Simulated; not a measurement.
# The 1T-CoClI monolayer between two gates

Wanted: Fermi level and gate voltage of the 1T-CoClI monolayer as it is charged.

Calculated with an electronic-structure code; plane-wave DFT, LDA, built-in PAW.

**1. Set-up**

The cell holds 3 atoms: 1 I, 1 Co and 1 Cl. Cell: a = 3.585 Å, b = 3.585 Å, c = 35.979 Å, α = 90.0°, β = 90.0°, γ = 120.0°. Vacuum lies along c.

**2. Relaxing the slab**

The starting cell is a guess, so the in-plane lattice and the atoms are relaxed first, with the slab cut off from its images along the normal.

input.yaml reads:

```yaml
crystal:
  lattice:
    - [3.585201, 0.0, 0.0]
    - [-1.7926005, 3.1048751437, 0.0]
    - [0.0, 0.0, 35.9793226425]
  atoms:
    - { symbol: I, position: [0.6666666667, 0.3333333333, 0.4655451734] }
    - { symbol: Co, position: [0.0, 0.0, 0.5095953483], spin: 3.0 }
    - { symbol: Cl, position: [0.3333333333, 0.6666666667, 0.5344548266] }
  periodic: [true, true, false]
magnetization:
  spin_polarized: true
kpoints:
  mp_grid: { grid: [12, 12, 1] }
hamiltonian:
  xc: lda
scf:
  occupations: { method: fermi_dirac, width: 0.05 }
  convergence: { dr2_threshold: 1.0e-09 }
relax:
  f_tol: 0.004
  max_steps: 90
  cell: {}
output:
  write_potential: true
  write_density: true
  volumetric_format: npy
```

Started as:

```console
$ dft run input.yaml --threads 8 --pin off --max-ram 12288MiB --backend cpu --events-out ev --progress --plain --runs-dir out
```

Numbers of over 12 decimals in the logs are rounded to 6 here.

The program printed:

```text
Warning: relax.cell: scf.convergence.dr2_threshold = 1e-9 eV is looser than the 1.92636787939e-10 eV advised for a relaxation that steers and ends on the stress (1e-10 eV for each atom of the cell: 3, times the square of relax.cell.stress_2d_tol = 0.05 N/m over 12.5 Å (the atoms' height at the walk's start and 5 Å past either face), 4.007e-2 GPa, over a crystal's default 0.05). What an SCF threshold leaves in a stress goes as its square root, and in the free energy as the threshold itself, and one threshold admits the most on a small cell: [figures from the program's tests cut] Set scf.convergence.dr2_threshold to 1.92636787939e-10 eV or tighter. [rest of the remark cut]
Engine: dft, aarch64-unknown-linux-gnu
Pseudopotentials: kind: paw
Pseudopotential: I, paw, valence charge 17, recommended cutoff 420 eV (normal), I.paw
Pseudopotential: Co, paw, valence charge 17, recommended cutoff 420 eV (normal), Co.paw
Pseudopotential: Cl, paw, valence charge 7, recommended cutoff 420 eV (normal), Cl.paw
Functional definition: SPW92
  exchange = slater_x
  correlation = pw_c
Crystal: 3 atoms, lattice volume = 400.507 Å³
Basis set: ecut = 420 eV, 7699 PW (Γ)
Bands: 27, of which v1, the nominal top of the filled ones, is band 21 counted from 1 (20 counted from 0)
Symmetry: 6 space group operations
Space group: P3m1 (ITA 156), of the structure as read, at distance tolerance 7.4e-5 Å
Magnetic group: BNS 156.49 (UNI 1279), of the structure as read, at distance tolerance 7.4e-5 Å
k-points: 19 of 144 (time reversal used)
Non-local potential: I, projectors of the file, l = 0: 2, l = 1: 2, l = 2: 2, l = 3: 2
Non-local potential: Co, projectors of the file, l = 0: 3, l = 1: 2, l = 2: 3, l = 3: 1
Non-local potential: Cl, projectors of the file, l = 0: 2, l = 1: 2, l = 2: 2
PAW form: soft (Blöchl's): semilocal exchange-correlation on the pseudo side does not see the compensation charge
PAW frozen core: I, regenerated for the run's functional, and the local potential with it (the file was generated under x = pbe(κ = 0.804, μ = 0.219515), c = pbe(β = 0.066725))
PAW frozen core: Co, regenerated for the run's functional, and the local potential with it (the file was generated under x = pbe(κ = 0.804, μ = 0.219515), c = pbe(β = 0.066725))
PAW frozen core: Cl, regenerated for the run's functional, and the local potential with it (the file was generated under x = pbe(κ = 0.804, μ = 0.219515), c = pbe(β = 0.066725))
PAW one-centre angular grid: I, 590 points (default); XC on 64 Gauss nodes
PAW one-centre angular grid: Co, 590 points (default); XC on 64 Gauss nodes
PAW one-centre angular grid: Cl, 110 points (default); XC on 64 Gauss nodes
Initial density: superposition of atomic densities (neutral atoms: chi_scale 0, normalization atom)
Starting moments: Σ|m| = 3 μB on 1 of 3 sites
Initial wavefunctions: pseudopotential atomic-orbital guess
Functional: x = slater, c = lda
iter 1 solved again at ethr=1.05e-3 eV; its pass at ethr=3.10e-3 eV (dr2=4.30e-1 eV) is discarded
SCF iter   1: F=—  HF=-13461.348922 eV  |F-HF|=—  |Δ(HF+E_count)|=         —  Δρ=1.08e-2 (↑6.81e-3 ↓1.08e-2)  dr2=4.45e-1  dr2_m=1.87e-1  M=2.911 μB ∫|m|=2.923 μB  β_m=0.30  ethr=1.05e-3  ⟨swp⟩=1.6  Hψ=11155  notcnv=0
Mixer restart at iter 1: flushing history
preconditioner: auto → LDOS  [metal: Δε(μ)=0.067 eV  Ē_g=10.527 eV  σ=0.050 eV  W_gap=0.32  n_scr=20 (ndim 8)  ℏωp=8.9 eV  f_vac=0.819  D(μ)=3.68/eV (n_scr^D=14)]
spin=Collinear: LDOS preconditioning applied to the charge; magnetization (m = ρ↑ − ρ↓) channel mixes plain (no charge-response kernel on spin).
SCF iter   2: F=—  HF=-13461.934172 eV  |F-HF|=—  |Δ(HF+E_count)|=   5.85e-1  Δρ=7.57e-3 (↑7.25e-3 ↓7.57e-3)  dr2=1.16e-1  dr2_m=1.46e-1  M=2.866 μB ∫|m|=2.878 μB  β_m=0.51  ethr=1.05e-3  ⟨swp⟩=5.3  Hψ=2525  notcnv=0  defer=22
SCF iter   3: F=—  HF=-13462.919741 eV  |F-HF|=—  |Δ(HF+E_count)|=         —  Δρ=2.73e-2 (↑2.72e-2 ↓2.73e-2)  dr2=2.33e-1  dr2_m=2.67e0  M=1.537 μB ∫|m|=1.608 μB  β_m=0.51  ethr=2.83e-4  ⟨swp⟩=5.0  Hψ=2831  notcnv=0  defer=56
SCF iter   4: F=—  HF=-13463.034521 eV  |F-HF|=—  |Δ(HF+E_count)|=   1.15e-1  Δρ=1.89e-2 (↑1.89e-2 ↓1.78e-2)  dr2=7.49e-2  dr2_m=1.22e0  M=1.290 μB ∫|m|=1.366 μB  β_m=0.75  ethr=2.83e-4  ⟨swp⟩=4.6  Hψ=2260  notcnv=0  defer=49
SCF iter   5: F=—  HF=-13462.985157 eV  |F-HF|=—  |Δ(HF+E_count)|=   4.94e-2  Δρ=1.79e-3 (↑9.12e-4 ↓1.79e-3)  dr2=1.22e-2  dr2_m=3.76e-3  M=1.000 μB ∫|m|=1.036 μB  β_m=0.72  ethr=1.83e-4  ⟨swp⟩=5.3  Hψ=2765  notcnv=0  defer=38
SCF iter   6: F=—  HF=-13462.990384 eV  |F-HF|=—  |Δ(HF+E_count)|=   5.23e-3  Δρ=7.81e-4 (↑7.27e-4 ↓7.81e-4)  dr2=5.24e-3  dr2_m=1.07e-4  M=1.018 μB ∫|m|=1.052 μB  β_m=0.62  ethr=2.97e-5  ⟨swp⟩=3.3  Hψ=2606  notcnv=0  defer=38
SCF iter   7: F=—  HF=-13462.989141 eV  |F-HF|=—  |Δ(HF+E_count)|=   1.24e-3  Δρ=2.45e-4 (↑1.86e-4 ↓2.45e-4)  dr2=4.22e-4  dr2_m=5.06e-5  M=1.018 μB ∫|m|=1.051 μB  β_m=0.72  ethr=1.28e-5  ⟨swp⟩=3.7  Hψ=2315  notcnv=0  defer=38
SCF iter   8: F=—  HF=-13462.989134 eV  |F-HF|=—  |Δ(HF+E_count)|=   7.22e-6  Δρ=1.21e-4 (↑1.21e-4 ↓7.54e-5)  dr2=6.81e-5  dr2_m=1.73e-5  M=1.019 μB ∫|m|=1.051 μB  β_m=0.66  ethr=1.03e-6  ⟨swp⟩=3.5  Hψ=2186  notcnv=0  defer=38
SCF iter   9: F=—  HF=-13462.989151 eV  |F-HF|=—  |Δ(HF+E_count)|=   1.69e-5  Δρ=2.18e-5 (↑1.46e-5 ↓2.18e-5)  dr2=1.52e-6  dr2_m=5.62e-7  M=1.019 μB ∫|m|=1.052 μB  β_m=0.71  ethr=1.66e-7  ⟨swp⟩=3.2  Hψ=2002  notcnv=0  defer=38
SCF iter  10: F=—  HF=-13462.989173 eV  |F-HF|=—  |Δ(HF+E_count)|=   2.21e-5  Δρ=9.61e-6 (↑5.72e-6 ↓9.61e-6)  dr2=4.63e-7  dr2_m=1.31e-7  M=1.019 μB ∫|m|=1.052 μB  β_m=0.69  ethr=3.71e-9  ⟨swp⟩=3.3  Hψ=2268  notcnv=0  defer=38
SCF iter  11: F=—  HF=-13462.989176 eV  |F-HF|=—  |Δ(HF+E_count)|=   2.80e-6  Δρ=2.05e-6 (↑1.43e-6 ↓2.05e-6)  dr2=4.47e-9  dr2_m=9.92e-9  M=1.019 μB ∫|m|=1.052 μB  β_m=0.76  ethr=1.13e-9  ⟨swp⟩=2.9  Hψ=2057  notcnv=0  defer=38
SCF iter  12: F=—  HF=-13462.989176 eV  |F-HF|=—  |Δ(HF+E_count)|=   1.20e-7  Δρ=7.26e-7 (↑7.26e-7 ↓5.64e-7)  dr2=2.63e-9  dr2_m=5.26e-10  M=1.019 μB ∫|m|=1.052 μB  β_m=0.78  ethr=1.09e-11  ⟨swp⟩=3.6  Hψ=2364  notcnv=0  defer=38
iter 13 did not close the SCF: its close was put off for the exchange–correlation potential of the local minority spin (scf_convergence_deferred on its scf_iter line)
SCF iter  13: F=-13462.989176 eV  HF=-13462.989176 eV  |F-HF|=3.35e-10  |Δ(HF+E_count)|=  7.35e-10  Δρ=2.26e-7 (↑1.20e-7 ↓2.26e-7)  dr2=5.04e-10  dr2_m=1.81e-11  M=1.019 μB ∫|m|=1.052 μB  β_m=0.71  ethr=2.44e-12  ⟨swp⟩=8.6  Hψ=7445  notcnv=0
[...]
relax step   4: F+E_penalty+E_count = -13463.15991019 eV  Δ(F+E_penalty+E_count) = -2.580e-2 eV  max|allowed force component| = 1.493e-1 eV/Å  Δτ_max = 0.0366 Å  P = +0.479 N/m  Ω = 387.266 Å³  energy of the carried Pulay correction = +7.812e-4 eV  fix = [c, alpha, beta]  reactions: c +0.000 N/m  (9 SCF iters, accepted)
[...]
relax step   5: F+E_penalty+E_count = -13463.16381477 eV  Δ(F+E_penalty+E_count) = -3.905e-3 eV  max|allowed force component| = 9.182e-3 eV/Å  Δτ_max = 0.0189 Å  P = +0.028 N/m  Ω = 392.350 Å³  energy of the carried Pulay correction = +4.782e-4 eV  fix = [c, alpha, beta]  reactions: c +0.000 N/m  (10 SCF iters, accepted)
[...]
relax step   6: F+E_penalty+E_count = -13463.16381407 eV  Δ(F+E_penalty+E_count) = +7.002e-7 eV  max|allowed force component| = 9.671e-4 eV/Å  Δτ_max = 0.0014 Å  P = +0.004 N/m  Ω = 392.634 Å³  energy of the carried Pulay correction = +4.614e-4 eV  fix = [c, alpha, beta]  reactions: c +0.000 N/m  (7 SCF iters, accepted)
Initial wavefunctions: pseudopotential atomic-orbital guess (no wavefunctions were taken with the density)
iter 1 solved again at ethr=1.60e-6 eV; its pass at ethr=3.10e-3 eV (dr2=6.55e-4 eV) is discarded
SCF iter   1: F=—  HF=-13463.163254 eV  |F-HF|=—  |Δ(HF+E_count)|=         —  Δρ=2.02e-5 (↑1.76e-5 ↓2.02e-5)  dr2=2.52e-6  dr2_m=1.42e-8  M=0.995 μB ∫|m|=1.034 μB  β_m=0.65  ethr=1.60e-6  ⟨swp⟩=4.8  Hψ=13224  notcnv=0
eigensolver tolerance schedule: the retry pair's looser diagonalisation over-reported the residual by 259.18 of it (diagonalisation noise at 0.15 of the residual, at the tolerance the schedule requests for it); recorded, not acted on — ethr = c·dr2/N_el stays at c = 1.0e-1
preconditioner: auto → LDOS  [metal: Δε(μ)=0.032 eV  Ē_g=9.865 eV  σ=0.050 eV  W_gap=0.16  n_scr=18 (ndim 8)  ℏωp=9.0 eV  f_vac=0.819  D(μ)=2.16/eV (n_scr^D=10)]
spin=Collinear: LDOS preconditioning applied to the charge; magnetization (m = ρ↑ − ρ↓) channel mixes plain (no charge-response kernel on spin).
SCF iter   2: F=—  HF=-13463.163389 eV  |F-HF|=—  |Δ(HF+E_count)|=   1.36e-4  Δρ=1.96e-5 (↑1.96e-5 ↓1.67e-5)  dr2=3.31e-6  dr2_m=9.02e-9  M=0.995 μB ∫|m|=1.034 μB  β_m=0.56  ethr=6.14e-9  ⟨swp⟩=3.8  Hψ=2423  notcnv=0
SCF iter   3: F=—  HF=-13463.163388 eV  |F-HF|=—  |Δ(HF+E_count)|=   1.44e-6  Δρ=6.98e-6 (↑6.98e-6 ↓5.58e-6)  dr2=5.81e-7  dr2_m=2.23e-9  M=0.995 μB ∫|m|=1.034 μB  β_m=0.72  ethr=6.14e-9  ⟨swp⟩=2.4  Hψ=1183  notcnv=0
SCF iter   4: F=—  HF=-13463.163391 eV  |F-HF|=—  |Δ(HF+E_count)|=   2.53e-6  Δρ=1.38e-6 (↑1.38e-6 ↓1.20e-6)  dr2=3.84e-8  dr2_m=1.32e-10  M=0.995 μB ∫|m|=1.034 μB  β_m=0.65  ethr=1.42e-9  ⟨swp⟩=3.1  Hψ=2127  notcnv=0
SCF iter   5: F=—  HF=-13463.163391 eV  |F-HF|=—  |Δ(HF+E_count)|=   3.00e-7  Δρ=1.70e-6 (↑1.70e-6 ↓1.20e-6)  dr2=1.59e-8  dr2_m=2.82e-10  M=0.995 μB ∫|m|=1.034 μB  β_m=0.49  ethr=9.37e-11  ⟨swp⟩=3.3  Hψ=2196  notcnv=0
SCF iter   6: F=—  HF=-13463.163391 eV  |F-HF|=—  |Δ(HF+E_count)|=   2.79e-8  Δρ=6.31e-7 (↑6.31e-7 ↓3.37e-7)  dr2=1.79e-9  dr2_m=1.19e-10  M=0.995 μB ∫|m|=1.034 μB  β_m=0.38  ethr=3.88e-11  ⟨swp⟩=3.0  Hψ=1550  notcnv=0
SCF iter   7: F=—  HF=-13463.163391 eV  |F-HF|=—  |Δ(HF+E_count)|=   7.79e-9  Δρ=1.81e-7 (↑1.35e-7 ↓1.81e-7)  dr2=2.66e-10  dr2_m=6.83e-11  M=0.995 μB ∫|m|=1.034 μB  β_m=0.69  ethr=4.36e-12  ⟨swp⟩=2.7  Hψ=1964  notcnv=0
SCF iter   8: F=-13463.163391 eV  HF=-13463.163391 eV  |F-HF|=8.73e-11  |Δ(HF+E_count)|=   3.53e-9  Δρ=2.61e-7 (↑2.61e-7 ↓2.31e-7)  dr2=6.48e-10  dr2_m=9.35e-13  M=0.995 μB ∫|m|=1.034 μB  ethr=1.00e-12  ⟨swp⟩=11.9  Hψ=8074  notcnv=0
SCF 7 converged in 8 iterations: F = -13463.163391 eV  dr2 = 6.48e-10
relax step   7: F+E_penalty+E_count = -13463.16339089 eV  Δ(F+E_penalty+E_count) = +4.232e-4 eV  max|allowed force component| = 9.870e-4 eV/Å  Δτ_max = 0.0000 Å  P = +0.000 N/m  Ω = 392.634 Å³  fix = [c, alpha, beta]  reactions: c +0.000 N/m  stress off target by 3.21e-4 N/m on what of the cell is left free  SCF on the basis re-selected at this cell (its energy is not comparable with the rows above)  (8 SCF iters)
basis re-selected at this cell: Δ(F+E_penalty+E_count) = +4.232e-4 eV, ΔP = -0.004 N/m vs the last step (what re-selecting the basis moved, of the pressure what is left beyond the Pulay correction that the steps carried, after the strain that the cell walked since its last selection, with what the two solves' SCF thresholds leave and, on support functions, any second-order correction that the steps lacked; it is no m [...]
WARN: The output density's exchange-correlation potential varies sharply where the density is thin. Do not read a vacuum level from v_tot or v_xc, or from such a field of the output density. On a cell that repeats whose density bears no net charge and no dipole along the vacuum's axis use v_es (v_loc + v_h of the components); under efield.dipole_correction with no amplitude use v_es + v_field, which holds any externa [...]
SCF converged after 8 iterations
Magnetization: 0.9954 μB (20.9977 up, 20.0023 down)
Absolute magnetization: 1.0340 μB (∫|ρ↑−ρ↓|, with the PAW one-centre terms)
Spin contamination: 0.0172 ħ² per cell (⟨S²⟩ above its minimum at these occupations)
Per-site moments (μB) at R_I (Å): [(0.024872, 1.036432), (0.822598, 0.970297), (0.055649, 0.970297)]
Free energy (F): -13463.163391 eV
Harris-Foulkes:  -13463.163391 eV  (|F-HF|=8.73e-11)
Internal energy: -13463.145297 eV  (E = F + TS)
E sigma→0 (E₀):  -13463.154344 eV
Entropy (-TS):   -0.018094 eV (-6.031 meV/atom)
Fermi energy:    -4.878366 eV
--- Per-component energies (eV) ---
  E_band       = -1318.853650
  E_kinetic    = 805.978265
  E_local      = -113616.344261  (includes V_loc(G=0)·N_el)
  E_nonlocal   = 413.128128
  E_hartree    = 56223.051253
  E_xc         = -390.086671
  E_vxc        = -453.754376  (∫ρ·V_xc dr)
  E_paw        = -6741.951214  (= ΣΔE_a)
  E_vpaw       = -913.966555  (= ΣTr[D̂ρ^β])
  E_aug_tail   = 0.000179  (compensation charges beyond the density's cutoff)
  E_ewald      = 49841.689066
  E_core_change = 1.389957  (= ΣΔE_core)
  E_smearing   = -0.018094  (= −TS)
  E_closure    = -0.000000  (closes the sum)
  Σ components = -13463.163391   (vs F -13463.163391, Δ=0.00e0)
--- Forces (eV/Å), atoms counted from 1 ---
  atom   1  I      0.00000000     0.00000000    -0.00073516
  atom   2  Co     0.00000000    -0.00000000    -0.00058204
  atom   3  Cl    -0.00000000     0.00000000     0.00082190
  max |Σ_I F_I| component: 4.95e-4 eV/Å
--- 2D stress c σ (N/m, compression-positive) ---
        0.000321      -0.000000      -0.000000
        0.000000       0.000321      -0.000000
       -0.000000      -0.000000       0.000000
  P = ½ c Tr σ = 0.0003 N/m
--- Band table (eV; the first three rows and the last of 38) ---
  k-point 0 ↑: bands = [... 17 lower, -6.5833, -6.5833, -6.0727, -4.1605, -4.1605, -1.7275, -0.7091, -0.3394, ... 2 higher]
  k-point 1 ↑: bands = [... 17 lower, -6.5176, -6.3454, -5.9502, -4.5193, -4.2537, -1.5469, -0.5179, -0.1977, ... 2 higher]
  k-point 2 ↑: bands = [... 17 lower, -6.5275, -6.1135, -5.8321, -5.1102, -4.4443, -1.1245, -0.1085, 0.1018, ... 2 higher]
  k-point 18 ↓: bands = [... 17 lower, -5.8061, -5.5894, -5.3571, -4.7214, -3.9445, -0.2577, 0.9732, 2.3997, ... 2 higher]
  the weakly bound empty levels are not read free of the cell's end (no_gap_told)
--- Relaxed structure (6 steps of the walk, 6 accepted, 1 SCFs on fresh bases) ---
  F+E_penalty+E_count = -13463.16339089 eV   max|allowed force component| = 9.870e-4 eV/Å   (the final SCF, on the basis selected at the relaxed cell)
  cell:  # Å, volume = 392.6339 Å³
    - [3.549785, 0.0, 0]
    - [-1.774893, 3.074204, 0]
    - [0, 0, 35.9793226425]
  atoms:
    - { symbol: I, position: [0.666667, 0.333333, 0.465571] }
    - { symbol: Co, position: [0, 0, 0.505969] }
    - { symbol: Cl, position: [0.333333, 0.666667, 0.538055] }
```

Wall time 55 s (8 threads of Arm Neoverse V2, shared host); peak memory 1.1 GiB.

Step by step:

| step | energy less that of the first step (eV) | largest force component (eV/Å) | volume (Å³) |
| --- | --- | --- | --- |
| 1 | 0.0000 | 1.3873 | 400.51 |
| 2 | -0.1309 | 0.6548 | 386.12 |
| 3 | -0.1449 | 0.4950 | 380.18 |
| 4 | -0.1707 | 0.1493 | 387.27 |
| 5 | -0.1746 | 0.0092 | 392.35 |
| 6 | -0.1746 | 0.0010 | 392.63 |
| 7* | -0.1742 | 0.0010 | 392.63 |

Relaxation steps marked * repeat the geometry before them on a plane-wave basis chosen anew for their cell, so energy and pressure can jump there.

Forces are held to the 6 operations that the run works with; a distortion that breaks them can't arise in this run.

| cell as run | before | after | change |
| --- | --- | --- | --- |
| a (Å) | 3.585 | 3.550 | -1.0 % |
| b (Å) | 3.585 | 3.550 | -1.0 % |

The atoms that moved most (Å, along periodic axes as changes of fractional coordinates times the final cell, across vacuum about the mean position):

| atom | dx | dy | dz | length |
| --- | --- | --- | --- | --- |
| Co2 | 0.000 | 0.000 | -0.130 | 0.130 |
| Cl3 | 0.000 | 0.000 | 0.130 | 0.130 |

Final coordinates:

```cif
data_structure
_symmetry_space_group_name_H-M 'P 1'
_symmetry_Int_Tables_number 1
_cell_length_a 3.5498
_cell_length_b 3.5498
_cell_length_c 35.9793
_cell_angle_alpha 90.000
_cell_angle_beta 90.000
_cell_angle_gamma 120.000
_cell_volume 392.63
loop_
_atom_site_label
_atom_site_type_symbol
_atom_site_fract_x
_atom_site_fract_y
_atom_site_fract_z
_atom_site_occupancy
I1 I 0.66667 0.33333 0.46557 1
Co2 Co 0.00000 0.00000 0.50597 1
Cl3 Cl 0.33333 0.66667 0.53805 1
```

This step gave:

| Property | Result |
| --- | --- |
| energy at zero smearing | -13463.1543 eV |
| total moment | 0.9954 μB |
| site moments | 0.02487, 0.8226, 0.05565 μB |

Site moment by atom:

| atom | site moment (μB) |
| --- | --- |
| I1 | 0.025 |
| Co2 | 0.823 |
| Cl3 | 0.056 |

The lattice constant a goes from 3.585 to 3.550 Å.

(Part 1 of 3 ends here.)

[Logs are printed without paths, hosts, clocks, repeated set-up lines and the standing remarks that a program may print on its own settings, such as how far it seeks lower states.]

[Hosts, paths, dates, database ids (printed as entryN), source tags and the programs' standing remarks are cut or masked in the printed files.]

[Maps of the electrostatic potential energy from the program leave out the sawtooth potential of an applied field or a dipole correction, so their vacuum need not be flat; planar profiles and work functions include it.]
